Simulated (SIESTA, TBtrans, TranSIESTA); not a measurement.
**Green-function transport: Pt(111) with the stacking steps - -**

A study of how the conductance of Pt(111) with the stacking steps - - changes with the level of theory. The current runs along the third cell vector; the first and last atoms are layers of the leads.

Program: SIESTA 5.4.2, TranSIESTA 5.4.2 and TBtrans 5.4.2. Level of theory: PBE, numerical atomic orbitals (DZP), PseudoDojo norm-conserving files converted to PSML; other levels are named step by step, in the first sound run; inputs show where later runs differ. Results are calculated unless marked as measured.

This is a report of a sequence of runs, with most program output left out.

## 1. The starting structure

The cell holds 16 atoms: 16 Pt. Its edges and angles: a = 2.807 Å, b = 2.807 Å, c = 36.673 Å, α = 90.0°, β = 90.0°, γ = 60.0°. Regions: left electrode layer, 3 atoms (3 Pt); scattering region, 10 atoms (10 Pt); right electrode layer, 3 atoms (3 Pt). The structure's axis is c.

Structure file:

```xyz
16
Lattice="2.8072 0.0000 0.0000 1.4036 2.4311 0.0000 0.0000 0.0000 36.6733" Properties=species:S:1:pos:R:3 pbc="T T T"
Pt    0.0000    0.0000    1.1460
Pt    1.4036    0.8104    3.4381
Pt    2.8072    1.6207    5.7302
Pt    0.0000    0.0000    8.0223
Pt    1.4036    0.8104   10.3144
Pt    2.8072    1.6207   12.6064
Pt    1.4036    0.8104   14.8985
Pt    0.0000    0.0000   17.1906
Pt    1.4036    0.8104   19.4827
Pt    2.8072    1.6207   21.7748
Pt    0.0000    0.0000   24.0668
Pt    1.4036    0.8104   26.3589
Pt    2.8072    1.6207   28.6510
Pt    0.0000    0.0000   30.9431
Pt    1.4036    0.8104   33.2352
Pt    2.8072    1.6207   35.5272
```

## 2. Bulk run of the lead

The half-infinite leads enter through self-energies, which come from the Hamiltonian of one bulk principal layer. This run also gives the lead's Fermi level, to which the junction is matched.

ELEC.fdf reads:

```
SystemLabel ELEC
NumberOfAtoms 3
NumberOfSpecies 1
%block ChemicalSpeciesLabel
  1 78 Pt
%endblock ChemicalSpeciesLabel
LatticeConstant 1.0 Ang
%block LatticeVectors
  2.807214 0.000000 0.000000
  1.403607 2.431119 0.000000
  0.000000 0.000000 6.876242
%endblock LatticeVectors
AtomicCoordinatesFormat Ang
%block AtomicCoordinatesAndAtomicSpecies
  0.000000 0.000000 1.146040 1
  1.403607 0.810373 3.438121 1
  2.807214 1.620746 5.730201 1
%endblock AtomicCoordinatesAndAtomicSpecies
XC.Functional GGA
XC.Authors PBE
PAO.BasisSize DZP
PAO.EnergyShift 0.01 Ry
PAO.SplitNorm 0.15
Mesh.Cutoff 300 Ry
ElectronicTemperature 300 K
Spin non-polarized
MaxSCFIterations 200
SCF.MustConverge true
SCF.DM.Tolerance 0.0001
SCF.H.Tolerance 0.001 eV
SCF.Mixer.Method Pulay
SCF.Mixer.Weight 0.05
SCF.Mixer.History 10
WriteMullikenPop 1
%block kgrid.MonkhorstPack
  10 0 0 0.0
  0 10 0 0.0
  0 0 14 0.0
%endblock kgrid.MonkhorstPack
Diag.ParallelOverK true
TS.HS.Save true
TS.DE.Save true
```

On the command line:

```
$ OMP_NUM_THREADS=1 mpirun -n 8 siesta ELEC.fdf > dzp.lead.out
```

Wall time 4.1 s (8 MPI ranks of INTEL XEON PLATINUM 8581C at 2.30GHz (Emerald Rapids), shared host); peak memory 1.3 GiB.

This step gave:

```yaml
free_energy: -10657.4447 eV
fermi_energy: -2.042 eV
orbitals: 57
largest_coupling_past_the_next_principal_layer: 0 eV
```

SIESTA lists orbital radii in bohr. The longest on the lead's atoms, 6.39 bohr, is 3.38 Å, so two such orbitals overlap up to 6.77 Å; the nearest atoms of layers two apart are 9.31 Å apart. The projectors of the pseudopotentials let the Hamiltonian reach a little farther than the overlap.

A principal layer may touch only the next one. The stored Hamiltonian has no element past the next layer.

## 3. Self-consistent junction, 0 V, case PBE, DZP

This step: PBE, numerical atomic orbitals (DZP), PseudoDojo norm-conserving files converted to PSML; open system by non-equilibrium Green functions (TranSIESTA 5.4.2).

The scattering region is made self-consistent with the leads attached; the density comes from a contour in the complex plane, and the charge is free to flow in or out.

DEV.fdf reads:

```
SystemLabel DEV
NumberOfAtoms 16
NumberOfSpecies 1
%block ChemicalSpeciesLabel
  1 78 Pt
%endblock ChemicalSpeciesLabel
LatticeConstant 1.0 Ang
%block LatticeVectors
  2.807214 0.000000 0.000000
  1.403607 2.431119 0.000000
  0.000000 0.000000 36.673289
%endblock LatticeVectors
AtomicCoordinatesFormat Ang
%block AtomicCoordinatesAndAtomicSpecies
  0.000000 0.000000 1.146040 1
  1.403607 0.810373 3.438121 1
  2.807214 1.620746 5.730201 1
  0.000000 0.000000 8.022282 1
  1.403607 0.810373 10.314363 1
  2.807214 1.620746 12.606443 1
  1.403607 0.810373 14.898524 1
  0.000000 0.000000 17.190604 1
  1.403607 0.810373 19.482685 1
  2.807214 1.620746 21.774765 1
  0.000000 0.000000 24.066846 1
  1.403607 0.810373 26.358927 1
  2.807214 1.620746 28.651007 1
  0.000000 0.000000 30.943088 1
  1.403607 0.810373 33.235168 1
  2.807214 1.620746 35.527249 1
%endblock AtomicCoordinatesAndAtomicSpecies
XC.Functional GGA
XC.Authors PBE
PAO.BasisSize DZP
PAO.EnergyShift 0.01 Ry
PAO.SplitNorm 0.15
Mesh.Cutoff 300 Ry
ElectronicTemperature 300 K
Spin non-polarized
MaxSCFIterations 200
SCF.MustConverge true
SCF.DM.Tolerance 0.002
SCF.H.Tolerance 0.03 eV
TS.SCF.DM.Tolerance 0.0001
TS.SCF.H.Tolerance 2.205e-04 Ry
SCF.Mixer.Method Pulay
SCF.Mixer.Weight 0.05
SCF.Mixer.History 10
WriteMullikenPop 1
%block kgrid.MonkhorstPack
  10 0 0 0.0
  0 10 0 0.0
  0 0 2 0.0
%endblock kgrid.MonkhorstPack
%block TS.Elecs
  Left
  Right
%endblock TS.Elecs
%block TS.Elec.Left
  HS ELEC.TSHS
  DM-init bulk
  chemical-potential Left
  semi-inf-direction -A3
  electrode-position 1
  bulk true
  Eta 0.0001 eV
  Out-of-core true
  tbt.Out-of-core false
%endblock TS.Elec.Left
%block TS.Elec.Right
  HS ELEC.TSHS
  DM-init bulk
  chemical-potential Right
  semi-inf-direction +A3
  electrode-position end -1
  bulk true
  Eta 0.0001 eV
  Out-of-core true
  tbt.Out-of-core false
%endblock TS.Elec.Right
%block TS.ChemPots
  Left
  Right
%endblock TS.ChemPots
%block TS.ChemPot.Left
  mu V/2
  contour.eq
    begin
      C-Left
      T-Left
    end
%endblock TS.ChemPot.Left
%block TS.Contour.C-Left
  part circle
  from -120.0 eV + V/2 to -10 kT + V/2
  points 40
  method g-legendre
%endblock TS.Contour.C-Left
%block TS.Contour.T-Left
  part tail
  from prev to inf
  points 10
  method g-fermi
%endblock TS.Contour.T-Left
%block TS.ChemPot.Right
  mu -V/2
  contour.eq
    begin
      C-Right
      T-Right
    end
%endblock TS.ChemPot.Right
%block TS.Contour.C-Right
  part circle
  from -120.0 eV - V/2 to -10 kT - V/2
  points 40
  method g-legendre
%endblock TS.Contour.C-Right
%block TS.Contour.T-Right
  part tail
  from prev to inf
  points 10
  method g-fermi
%endblock TS.Contour.T-Right
TS.Elecs.Neglect.Principal true
TS.Contours.Eq.Pole 2.5 eV
%block TS.Contours.nEq
  neq
%endblock TS.Contours.nEq
%block TS.Contour.nEq.neq
  part line
  from -|V|/2 - 5 kT to |V|/2 + 5 kT
  delta 0.02 eV
  method mid-rule
%endblock TS.Contour.nEq.neq
Diag.ParallelOverK true
SaveElectrostaticPotential true
DM.UseSaveDM true
SolutionMethod transiesta
TS.Voltage 0 eV
TS.SCF.dQ.Converge false
TS.Contours.nEq.Eta 0.005 eV
```

On the command line:

```
$ OMP_NUM_THREADS=1 mpirun -n 8 siesta DEV.fdf > dzp.scf0.out
```

Wall time 59 s (8 MPI ranks); peak memory 1.7 GiB.

Numbers from this step:

- orbitals: 304
- excess charge of the open region: 0.0011 e

The open region is not held to a fixed charge; it ends 0.0011 electron over neutrality, which is small.

## 4. Transmission at zero bias, case PBE, DZP

This step: PBE, numerical atomic orbitals (DZP), PseudoDojo norm-conserving files converted to PSML; open system by non-equilibrium Green functions (TBtrans 5.4.2).

With the Hamiltonian fixed, the transmission follows on an energy grid along the real axis; no further self-consistency is needed.

TBT.fdf reads:

```
TS.Voltage 0 eV
%block TBT.k
  18 0 0 0.0
  0 18 0 0.0
  0 0 1 0.0
%endblock TBT.k
%block TBT.Contour.line
  from -1.02 eV to 1.02 eV
  delta 0.04 eV
  method mid-rule
%endblock TBT.Contour.line
TBT.T.Bulk true
TBT.DOS.Gf true
TBT.T.Eig 0
TBT.Elecs.Eta 0.0001 eV
%include DEV.fdf
```

On the command line:

```
$ OMP_NUM_THREADS=1 mpirun -n 8 tbtrans TBT.fdf > dzp.tbt0.out
```

The job ended after 19 s (8 MPI ranks; peak memory 0.37 GiB).

Numbers from this step:

* transmission at the Fermi level: 1.152
* open channels of the lead: 1.717
* conductance: 1.201 G₀
* conductance per area: 1.36e15 S/m²

One spin. Transmission against energy, zero at the Fermi level:

```tsv
energy (eV)	transmission
-1.000	1.29
-0.960	1.32
-0.880	1.27
-0.840	1.22
-0.800	1.23
-0.720	1.29
-0.680	1.30
-0.640	1.32
-0.560	1.41
-0.520	1.48
-0.440	1.58
-0.400	1.59
-0.360	1.57
-0.280	1.71
-0.240	1.70
-0.200	1.64
-0.120	1.38
-0.080	1.43
-0.040	1.25
0.000	1.15
0.040	1.19
0.080	1.12
0.120	0.990
0.200	0.819
0.240	0.784
0.280	0.735
0.360	0.607
0.400	0.585
0.440	0.545
0.520	0.551
0.560	0.554
0.640	0.563
0.680	0.570
0.720	0.580
0.800	0.596
0.840	0.609
0.880	0.615
0.960	0.650
1.000	0.640
```

At the mean Fermi level; k in fractions of b1, b2. Transmission by k, the first 40 of 164 rows:

```tsv
k1	k2	weight	t
-0.4444	3.74e-17	0.006173	2.666
-0.3889	6.84e-18	0.006173	2.188
-0.3333	1.17e-17	0.006173	1.939
-0.2778	1.39e-17	0.006173	1.929
-0.2222	1.87e-17	0.006173	1.856
-0.1667	5.83e-18	0.006173	1.657
-0.1111	9.34e-18	0.006173	1.352
-0.05556	4.67e-18	0.006173	1.142
0	0	0.003086	0.1592
0.5	-3.25e-17	0.003086	1.044
-0.4444	0.05556	0.006173	0.6322
-0.3889	0.05556	0.006173	0.737
-0.3333	0.05556	0.006173	2.638
-0.2778	0.05556	0.006173	1.709
-0.2222	0.05556	0.006173	1.565
-0.1667	0.05556	0.006173	0.6013
-0.1111	0.05556	0.006173	0.8141
-0.05556	0.05556	0.006173	0.9424
0	0.05556	0.006173	1.142
0.05556	0.05556	0.006173	1.142
0.1111	0.05556	0.006173	0.9424
0.1667	0.05556	0.006173	0.814
0.2222	0.05556	0.006173	0.6011
0.2778	0.05556	0.006173	1.565
0.3333	0.05556	0.006173	1.709
0.3889	0.05556	0.006173	2.638
0.4444	0.05556	0.006173	0.7366
0.5	0.05556	0.006173	0.6324
-0.4444	0.1111	0.006173	0.01964
-0.3889	0.1111	0.006173	1.25
-0.3333	0.1111	0.006173	1.011
-0.2778	0.1111	0.006173	1.37
-0.2222	0.1111	0.006173	0.6312
-0.1667	0.1111	0.006173	0.6233
-0.1111	0.1111	0.006173	0.6371
-0.05556	0.1111	0.006173	0.814
0	0.1111	0.006173	1.352
0.05556	0.1111	0.006173	0.9424
0.1111	0.1111	0.006173	1.352
0.1667	0.1111	0.006173	0.8141
```

Mulliken DOS an atom, one spin over height of the atomic layer and energy from the Fermi level.

Values in states/eV, 22 rows by 10 columns, each cell a mean:
```
0.32 0.27 0.22 0.21 0.22 0.28 0.32 0.33 0.31 0.29
0.20 0.22 0.22 0.23 0.23 0.22 0.19 0.18 0.18 0.18
0.15 0.16 0.16 0.18 0.16 0.16 0.14 0.13 0.14 0.15
0.12 0.13 0.14 0.16 0.14 0.13 0.12 0.11 0.11 0.11
0.11 0.11 0.11 0.12 0.11 0.11 0.10 0.11 0.11 0.11
0.09 0.09 0.10 0.10 0.10 0.09 0.09 0.09 0.09 0.09
0.19 0.16 0.14 0.12 0.14 0.16 0.18 0.20 0.22 0.24
0.48 0.40 0.50 0.50 0.50 0.40 0.45 0.48 0.49 0.53
0.64 0.59 0.74 0.70 0.74 0.59 0.60 0.53 0.48 0.47
0.86 0.93 1.03 1.16 1.03 0.93 0.82 0.75 0.73 0.76
1.07 1.08 0.95 0.93 0.95 1.08 1.01 1.05 1.07 1.22
1.11 1.10 1.03 1.00 1.03 1.10 1.05 1.12 1.09 1.13
1.16 1.08 1.04 1.05 1.03 1.08 1.10 1.08 1.12 1.16
1.01 0.91 0.95 0.91 0.95 0.91 0.96 0.96 0.98 1.03
0.75 0.77 0.84 0.88 0.84 0.77 0.71 0.69 0.67 0.69
0.80 0.79 0.84 0.87 0.84 0.79 0.76 0.77 0.77 0.84
0.80 0.74 0.68 0.74 0.68 0.74 0.77 0.80 0.82 0.88
0.64 0.71 0.65 0.79 0.65 0.71 0.62 0.65 0.67 0.68
0.44 0.60 0.53 0.65 0.53 0.60 0.43 0.43 0.47 0.45
0.46 0.58 0.53 0.61 0.53 0.58 0.45 0.49 0.47 0.48
0.66 0.60 0.61 0.59 0.61 0.60 0.64 0.68 0.65 0.67
0.77 0.71 0.73 0.70 0.72 0.71 0.74 0.77 0.76 0.82
```
Columns: height of the atomic layer (Å) from 8.02 to 28.7; rows upwards: energy from the Fermi level (eV) from -1 to 1.

One spin. The open channels of the lead by energy, zero at the Fermi level:

```tsv
energy (eV)	open channels of the lead
-1.000	1.68
-0.920	1.68
-0.880	1.68
-0.800	1.57
-0.720	1.52
-0.640	1.59
-0.600	1.64
-0.520	1.76
-0.440	1.89
-0.360	1.76
-0.320	1.76
-0.240	2.07
-0.160	2.11
-0.120	1.94
-0.040	1.84
0.000	1.72
0.040	1.75
0.120	1.36
0.160	1.16
0.240	1.05
0.320	1.03
0.360	0.768
0.440	0.583
0.520	0.583
0.600	0.620
0.640	0.620
0.720	0.657
0.800	0.694
0.880	0.694
0.920	0.767
1.000	0.731
```

One spin; device region. Table of density of states, device by energy, zero at the Fermi level; read off at these points:

energy (eV), density of states, device (states/eV) and a bar:
```
   -1.000        7.4 ##################
   -0.960        7.6 ###################
   -0.880        6.3 ###############
   -0.840        5.7 #############
   -0.800        4.9 ###########
   -0.720        4.7 ###########
   -0.680        5.0 ###########
   -0.640        7.3 ##################
   -0.560        6.9 #################
   -0.520        6.8 #################
   -0.480        8.9 ######################
   -0.440        8.7 ######################
   -0.400        7.6 ###################
   -0.360        7.1 ##################
   -0.280        8.8 ######################
   -0.240       10.0 #########################
   -0.200        9.5 ########################
   -0.120       11.6 ##############################
   -0.080       10.8 ############################
   -0.040       10.8 ############################
    0.000       10.5 ###########################
    0.040       10.5 ###########################
    0.080       10.2 ##########################
    0.120       10.3 ##########################
    0.200        6.6 ################
    0.240        4.8 ###########
    0.280        7.9 ####################
    0.360        2.6 #####
    0.400        2.5 ####
    0.440        0.9 
    0.520        0.9 
    0.560        1.0 
    0.640        1.2 #
    0.680        1.2 #
    0.720        1.3 #
    0.800        1.6 ##
    0.840        1.8 ##
    0.880        1.8 ###
    0.960        3.6 ########
    1.000        2.0 ###
```

The conductance is 1.20 G0. By hand: With G0 = 2e²/h = 77.48 µS, G = 1.20 × 77.48 µS = 93.1 µS, a resistance of 10.7 kΩ a cell. Per area that is a resistance of 7.3e-4 Ω µm², or 0.232 fΩ m² once the contact resistance of the lead's 1.758 channels (thermal mean) is taken off.

## 5. The junction at zero bias, case periodic cell

This step: PBE, numerical atomic orbitals (DZP), PseudoDojo norm-conserving files converted to PSML; periodic run of the junction (SIESTA 5.4.2).

Changed here: periodic cell. A periodic run needs no contour and no self-energies in its cycle; at zero bias it agrees with the open one where the leads screen well.

Changes to DEV.fdf since step 3:

```diff
@@ -41,6 +41,4 @@
 SCF.MustConverge true
-SCF.DM.Tolerance 0.002
-SCF.H.Tolerance 0.03 eV
-TS.SCF.DM.Tolerance 0.0001
-TS.SCF.H.Tolerance 2.205e-04 Ry
+SCF.DM.Tolerance 0.0001
+SCF.H.Tolerance 0.001 eV
 SCF.Mixer.Method Pulay
@@ -138,5 +136,3 @@
 DM.UseSaveDM true
-SolutionMethod transiesta
-TS.Voltage 0 eV
-TS.SCF.dQ.Converge false
-TS.Contours.nEq.Eta 0.005 eV
+SolutionMethod diagon
+TS.HS.Save true
```

On the command line:

```
$ OMP_NUM_THREADS=1 mpirun -n 8 siesta DEV.fdf > periodic.scf0.out
```

Wall time 40 s (8 MPI ranks); peak memory 1.7 GiB.

Counted from each run's Fermi level, the end layer's on-site energies lie 0.0061 eV from those of the bulk electrode, a small step on average.

## 6. T(E) at 0 V, case periodic cell

This step: PBE, numerical atomic orbitals (DZP), PseudoDojo norm-conserving files converted to PSML; Hamiltonian of the periodic cell between leads' self-energies (TBtrans 5.4.2).

Changes to TBT.fdf since step 4:

```diff
@@ -1,2 +1,3 @@
 TS.Voltage 0 eV
+TBT.HS DEV.TSHS
 %block TBT.k
```

On the command line:

```
$ OMP_NUM_THREADS=1 mpirun -n 8 tbtrans TBT.fdf > periodic.tbt0.out
```

The job ended after 18 s (8 MPI ranks; peak memory 0.37 GiB).

One spin. Table of transmission by energy, zero at the Fermi level:

```tsv
energy (eV)	transmission
-1.000	1.29
-0.920	1.25
-0.800	1.24
-0.720	1.29
-0.600	1.37
-0.520	1.49
-0.440	1.58
-0.320	1.56
-0.240	1.70
-0.160	1.56
-0.040	1.25
0.000	1.14
0.040	1.18
0.160	0.853
0.240	0.780
0.320	0.665
0.440	0.545
0.520	0.551
0.600	0.558
0.720	0.581
0.800	0.596
0.920	0.624
1.000	0.639
```

The conductance is 1.20 G0, 0.52 % under that of the case PBE, DZP. Per area that is a resistance of 7.4e-4 Ω µm², or 0.236 fΩ m² once the contact resistance of the lead's 1.758 channels (thermal mean) is taken off.

## 7. Self-consistent junction, 0 V, case two zetas on s and p semicore shells

This step: PBE, numerical atomic orbitals (DZP), PseudoDojo norm-conserving files converted to PSML; open system by non-equilibrium Green functions (TranSIESTA 5.4.2).

Changed here: two zetas on s and p semicore shells. A second zeta on the semicore shells lowers the energy and can shift d bands. The electrode was run again at this level first.

Changes to DEV.fdf since step 5:

```diff
@@ -41,4 +41,6 @@
 SCF.MustConverge true
-SCF.DM.Tolerance 0.0001
-SCF.H.Tolerance 0.001 eV
+SCF.DM.Tolerance 0.002
+SCF.H.Tolerance 0.03 eV
+TS.SCF.DM.Tolerance 0.0001
+TS.SCF.H.Tolerance 2.205e-04 Ry
 SCF.Mixer.Method Pulay
@@ -47,2 +49,13 @@
 WriteMullikenPop 1
+%block PAO.Basis
+Pt 4
+  n=5 0 2
+    0.0 0.0
+  n=6 0 2 P 1
+    0.0 0.0
+  n=5 1 2
+    0.0 0.0
+  n=5 2 2
+    0.0 0.0
+%endblock PAO.Basis
 %block kgrid.MonkhorstPack
@@ -136,3 +149,5 @@
 DM.UseSaveDM true
-SolutionMethod diagon
-TS.HS.Save true
+SolutionMethod transiesta
+TS.Voltage 0 eV
+TS.SCF.dQ.Converge false
+TS.Contours.nEq.Eta 0.005 eV
```

On the command line:

```
$ OMP_NUM_THREADS=1 mpirun -n 8 siesta DEV.fdf > semicore.scf0.out
```

Run time: 80 s. Hardware: 8 MPI ranks; peak memory 1.7 GiB.

The open region is not held to a fixed charge; it ends 9.3e-4 electron over neutrality, which is small.

## 8. T(E) at 0 V, case two zetas on s and p semicore shells

This step: PBE, numerical atomic orbitals (DZP), PseudoDojo norm-conserving files converted to PSML; open system by non-equilibrium Green functions (TBtrans 5.4.2).

Changes to TBT.fdf since step 6:

```diff
@@ -1,3 +1,2 @@
 TS.Voltage 0 eV
-TBT.HS DEV.TSHS
 %block TBT.k
```

On the command line:

```
$ OMP_NUM_THREADS=1 mpirun -n 8 tbtrans TBT.fdf > semicore.tbt0.out
```

It took 27 s on 8 MPI ranks; peak memory 0.38 GiB.

One spin. The transmission by energy, zero at the Fermi level:

```tsv
energy (eV)	transmission
-1.000	1.28
-0.920	1.25
-0.880	1.26
-0.800	1.23
-0.720	1.27
-0.640	1.32
-0.600	1.37
-0.520	1.48
-0.440	1.58
-0.360	1.56
-0.320	1.55
-0.240	1.70
-0.160	1.58
-0.120	1.39
-0.040	1.27
0.000	1.19
0.040	1.20
0.120	1.01
0.160	0.857
0.240	0.790
0.320	0.687
0.360	0.612
0.440	0.546
0.520	0.551
0.600	0.560
0.640	0.566
0.720	0.588
0.800	0.599
0.880	0.613
0.920	0.641
1.000	0.633
```

The conductance is 1.22 G0, 1.8 % over that of the case PBE, DZP. Per area that is a resistance of 7.2e-4 Ω µm², or 0.225 fΩ m² once the contact resistance of the lead's 1.781 channels (thermal mean) is taken off.

## 9. Self-consistent junction, 0 V, case basis TZP

This step: PBE, numerical atomic orbitals (TZP), PseudoDojo norm-conserving files converted to PSML; open system by non-equilibrium Green functions (TranSIESTA 5.4.2).

Changed here: basis TZP. A smaller basis is cheaper as a rule and a larger one more complete; the conductance shows what that is worth. The electrode was run again at this level first.

Changes to DEV.fdf since step 7:

```diff
@@ -33,3 +33,3 @@
 XC.Authors PBE
-PAO.BasisSize DZP
+PAO.BasisSize TZP
 PAO.EnergyShift 0.01 Ry
@@ -49,13 +49,2 @@
 WriteMullikenPop 1
-%block PAO.Basis
-Pt 4
-  n=5 0 2
-    0.0 0.0
-  n=6 0 2 P 1
-    0.0 0.0
-  n=5 1 2
-    0.0 0.0
-  n=5 2 2
-    0.0 0.0
-%endblock PAO.Basis
 %block kgrid.MonkhorstPack
```

On the command line:

```
$ OMP_NUM_THREADS=1 mpirun -n 8 siesta DEV.fdf > tzp.scf0.out
```

It took 96 s on 8 MPI ranks; peak memory 1.9 GiB.

The open region is not held to a fixed charge; it ends 1.0e-3 electron over neutrality, which is small.

## 10. Transmission at zero bias, case basis TZP

This step: PBE, numerical atomic orbitals (TZP), PseudoDojo norm-conserving files converted to PSML; open system by non-equilibrium Green functions (TBtrans 5.4.2).

TBT.fdf is that of step 8.

On the command line:

```
$ OMP_NUM_THREADS=1 mpirun -n 8 tbtrans TBT.fdf > tzp.tbt0.out
```

The job ended after 37 s (8 MPI ranks; peak memory 0.42 GiB).

One spin. The transmission by energy, zero at the Fermi level:

```tsv
energy (eV)	transmission
-1.000	1.29
-0.920	1.25
-0.880	1.27
-0.800	1.23
-0.720	1.29
-0.640	1.32
-0.600	1.37
-0.520	1.48
-0.440	1.58
-0.360	1.57
-0.320	1.57
-0.240	1.72
-0.160	1.53
-0.120	1.40
-0.040	1.26
0.000	1.16
0.040	1.19
0.120	0.977
0.160	0.855
0.240	0.790
0.320	0.679
0.360	0.610
0.440	0.545
0.520	0.551
0.600	0.558
0.640	0.563
0.720	0.579
0.800	0.595
0.880	0.615
0.920	0.620
1.000	0.640
```

The conductance is 1.21 G0, within 0.5 % of that of the case PBE, DZP. Per area that is a resistance of 7.3e-4 Ω µm², or 0.228 fΩ m² once the contact resistance of the lead's 1.758 channels (thermal mean) is taken off.

(Continued in part 2 of 2.)

[Logs are printed without paths, hosts, clocks, repeated set-up lines and the standing remarks that a program may print on its own settings, such as how far it seeks lower states.]

[Hosts, paths, dates, database ids (printed as entryN), source tags and the programs' standing remarks are cut or masked in the printed files.]
